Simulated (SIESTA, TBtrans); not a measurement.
# A denser mesh against a PBE, DZP reference: layers and gaps between bulk metals

How far does the conductance move between the reference level (PBE, DZP, the Hamiltonian of a periodic cell) and a denser mesh, and what does the change save or cost?

Set-up. SIESTA 5.4.2 with TranSIESTA and TBtrans: numerical atomic orbitals, PseudoDojo norm-conserving files converted to PSML, energy shift 0.01 Ry unless named, half-infinite leads by self-energies, 300 K. The conductance is the thermal mean of T(E) in units of G0 = 2e²/h for one cell. Reference: PBE, DZP, the Hamiltonian of a periodic cell. Compared level: DZP with twice as many transverse k-points each way for T(E), also from a periodic cell. Both levels of a row ran on one geometry, relaxed or as built as listed.

The runs side by side:

| row | junction | relaxed | channels of the lead, reference | G (G0), reference | G (G0), a denser mesh | ratio | r.m.s. difference of T(E), ±0.6 eV | core-min, reference | core-min, a denser mesh |
| --- | --- | --- | --- | --- | --- | --- | --- | --- | --- |
| 1 | 3 atomic layers of Ge(001) between CoSi2(001) leads | yes | 1.54 | 0.470 | 0.471 | 1.00 | 0.017 | 72 | 160 |
| 2 | 7 atomic layers of GaP(001), P-terminated, between Pt(100) leads | yes | 4.12 | 0.252 | 0.255 | 1.01 | 0.013 | 86 | 140 |
| 3 | 7 atomic layers of InP(001), P-terminated, between Al(100) leads | partly | 3.17 | 0.102 | 0.103 | 1.01 | 0.0089 | 20 | 36 |
| 4 | 7 atomic layers of AlAs(001), As-terminated, between Al(100) leads | yes | 3.17 | 0.0699 | 0.0855 | 1.22 | 0.014 | 20 | 36 |
| 5 | 7 atomic layers of ZnSe(001), Se-terminated, between Au(100) leads | yes | 1.92 | 0.0373 | 0.0366 | 0.981 | 0.0062 | 35 | 76 |
| 6 | 7 atomic layers of CdS(001), S-terminated, between Al(100) leads | yes | 3.17 | 0.0350 | 0.0301 | 0.861 | 0.0092 | 16 | 29 |
| 7 | 11 atomic layers of GaP(001), P-terminated, between Pt(100) leads | yes | 4.12 | 0.0310 | 0.0341 | 1.10 | 0.0044 | 83 | 140 |
| 8 | 11 atomic layers of InP(001), P-terminated, between Ag(100) leads | yes | 1.84 | 0.0135 | 0.0128 | 0.948 | 0.0046 | 39 | 82 |
| 9 | 11 atomic layers of ZnSe(001), Se-terminated, between Au(100) leads | yes | 1.92 | 0.00329 | 0.00314 | 0.954 | 0.0036 | 51 | 100 |
| 10 | 11 atomic layers of CdS(001), S-terminated, between Au(100) leads | yes | 1.92 | 0.00175 | 0.00168 | 0.959 | 1.3e−4 | 42 | 82 |
| 11 | 3 layers of NaF(001) between Mo(100) leads | yes | 1.68 | 6.48e−4 | 5.39e−4 | 0.831 | 0.0028 | 9.9 | 18 |

**Answer.** 8 of the 11 junctions come within 10 % of PBE with DZP, and 11 within a factor of 2. The geometric mean of the ratios, exp of the mean of their logarithms, is exp(−0.017) = 0.983; ratios over 1.02: 2, under 0.98: 5; without the row that departs most the mean is 0.962. The largest departure in the logarithm is row 4 (7 atomic layers of AlAs(001), As-terminated, between Al(100) leads), a ratio of 1.22. The cost is 1.6 to 2.2 times that of the reference, 1.9 at the median.

**Limits.** DZP is a reference here, not the truth: the basis is incomplete, most of all across vacuum, semilocal functionals misplace levels, and spin-orbit coupling is left out. No row is spin-polarised. Films keep the lead's in-plane lattice, and transverse meshes can differ between rows. Times come from shared hosts. Of the 1065 sessions of this class, the number left out whole is 284, for an early edition of the runs, faulty files, no convergence, a gapped lead or one at a band edge, G over 15 % from T(E_F), a Fermi level near vacuum, forces over 9 eV/Å or a relaxation far from its end, over 0.1 electron out of balance, couplings past the next layer or a poor join to the electrodes, a rerun that disagreed, or no guest. 242 sessions, partly the same, have records that are kept apart from joined tables.

Measured cost of this study's runs, whether or not they are used above (PBE, basis DZP), on shared hosts:

| program | run | formula | atoms | k-mesh | transverse mesh | hardware | runs | wall time |
| --- | --- | --- | --- | --- | --- | --- | --- | --- |
| SIESTA | relaxation | various | 33 to 41 | 4×4×1 to 5×5×1 | – | 4 MPI ranks of Arm Neoverse V1 | 4 | 11 to 23 min each |
| SIESTA | SCF | various | 8 to 41 | 6×6×2 to 8×8×2 | 12×12 to 28×28 | 4 MPI ranks of Arm Neoverse V1 | 20 | 15 s to 15 min each |
| TBtrans | transmission | various | 33 to 41 | 6×6×2 to 8×8×2 | 12×12 to 28×28 | 4 MPI ranks of Arm Neoverse V1 | 10 | 85 s to 28 min each |
| SIESTA | relaxation | various | 19 to 37 | 4×4×1 to 6×6×2 | – | 4 MPI ranks of Arm Neoverse V2 | 5 | 5 to 16 min each |
| SIESTA | SCF | various | 4 to 37 | 6×6×2 to 8×8×2 | 12×12 to 32×32 | 4 MPI ranks of Arm Neoverse V2 | 20 | 12 s to 6.9 min each |
| TBtrans | transmission | various | 19 to 37 | 6×6×2 to 8×8×2 | 12×12 to 32×32 | 4 MPI ranks of Arm Neoverse V2 | 10 | 44 s to 14 min each |
| SIESTA | relaxation | Ga5P6Pt26 | 37 | 5×5×1 | – | 8 MPI ranks of Arm Neoverse V2 | 1 | 7 min |
| SIESTA | SCF | Pt; Ga5P6Pt26 | 8 to 37 | 8×8×2 | 14×14 to 28×28 | 8 MPI ranks of Arm Neoverse V2 | 4 | 12 s to 8 min each |
| TBtrans | transmission | Ga5P6Pt26 | 37 | 8×8×2 | 14×14 to 28×28 | 8 MPI ranks of Arm Neoverse V2 | 2 | 2.4 to 9.1 min each |

Each time is that of one step. Some steps read the files of earlier runs, which need not all be listed here.
